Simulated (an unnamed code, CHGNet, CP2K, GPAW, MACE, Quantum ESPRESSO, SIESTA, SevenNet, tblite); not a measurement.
# Which run comes nearest? The unslipped end of a generalised stacking fault on (110) of a KCl-RbCl solid solution (80 atoms)

The cell holds 80 atoms: 13 Rb, 40 Cl and 27 K. Its edges and angles: a = 7.339 Å, b = 10.379 Å, c = 26.049 Å, α = 90.0°, β = 90.0°, γ = 90.0°. CsCl-type KCl lattice (a = 3.6697 Å, the value set for the mixture), cell with z along [110], 2 x 2 x 5 periods; the third cell vector is tilted by 0.000 of [001] and lengthened by 0.1 Å, so the stacking has no slip; displaced by a Gaussian of 0.01 Å; 13 of 40 K sites given to Rb at random (lattice constant by Vegard's rule between KCl and RbCl). Then every atom was moved at random, 0.03 Å r.m.s. a Cartesian component.

Geometry: as built.

The reference, a calculation:

* method: Kohn-Sham DFT, PBE, SSSP efficiency 1.3.0 pseudopotentials, plane waves (Quantum ESPRESSO 7.5); sssp-pbe-1.3.0-efficiency, cutoffs 45/360 Ry, Γ point
* r.m.s. force component: 0.1329 eV/Å
* longest force: 0.5355 eV/Å
* pressure: 5.386 GPa
* gap (highest filled to lowest empty level): 5.506 eV
* time: 11 min on 4 MPI ranks of Arm Neoverse V1, shared host
* CPU time: 44 min

Runs, in no order:
A. GPAW PBE, LCAO szp(dzp), h 0.2 Å: Kohn-Sham DFT, PBE, PAW, atomic orbitals (szp(dzp))
B. QE PBE, gbrv-1.5, 40/200 Ry: Kohn-Sham DFT, PBE, GBRV 1.5 ultrasoft pseudopotentials, plane waves
C. GPAW PBE, LCAO dzp, h 0.2 Å, other mixer settings: Kohn-Sham DFT, PBE, PAW, atomic orbitals (dzp)
D. CP2K PBE+D3, DZVP-MOLOPT-SR, 600/50 Ry, diagonalisation: Kohn-Sham DFT, PBE+D3, GTH-PBE pseudopotentials, Gaussian and plane waves, DZVP-MOLOPT-SR-GTH, diagonalisation
E. MACE MPA-0 medium potential: machine-learned interatomic potential MACE MPA-0 medium, trained on PBE(+U) plane-wave data

**Question.** Rank the runs by how far their forces lie from the reference's, least first.

B, D, E, C, A.

| run | Δ force, r.m.s. (meV/Å) | share of r.m.s. force (%) | CPU time |
| --- | --- | --- | --- |
| B. QE PBE, gbrv-1.5, 40/200 Ry | 1.90 | 1.43 | 31 min |
| D. CP2K PBE+D3, DZVP-MOLOPT-SR, 600/50 Ry, diagonalisation | 8.12 | 6.11 | – |
| E. MACE MPA-0 medium potential | 12.5 | 9.38 | – |
| C. GPAW PBE, LCAO dzp, h 0.2 Å, other mixer settings | 32.9 | 24.7 | – |
| A. GPAW PBE, LCAO szp(dzp), h 0.2 Å | 68.9 | 51.9 | – |

Machine-learned potentials mimic data converged in k, so the reference's own k-point error enters their differences. The electronic-structure runs sample only Γ, in a cell whose shortest periodic width is 7 Å.

[Hosts, paths, dates, database ids (printed as entryN), source tags and the programs' standing remarks are cut or masked in the printed files.]
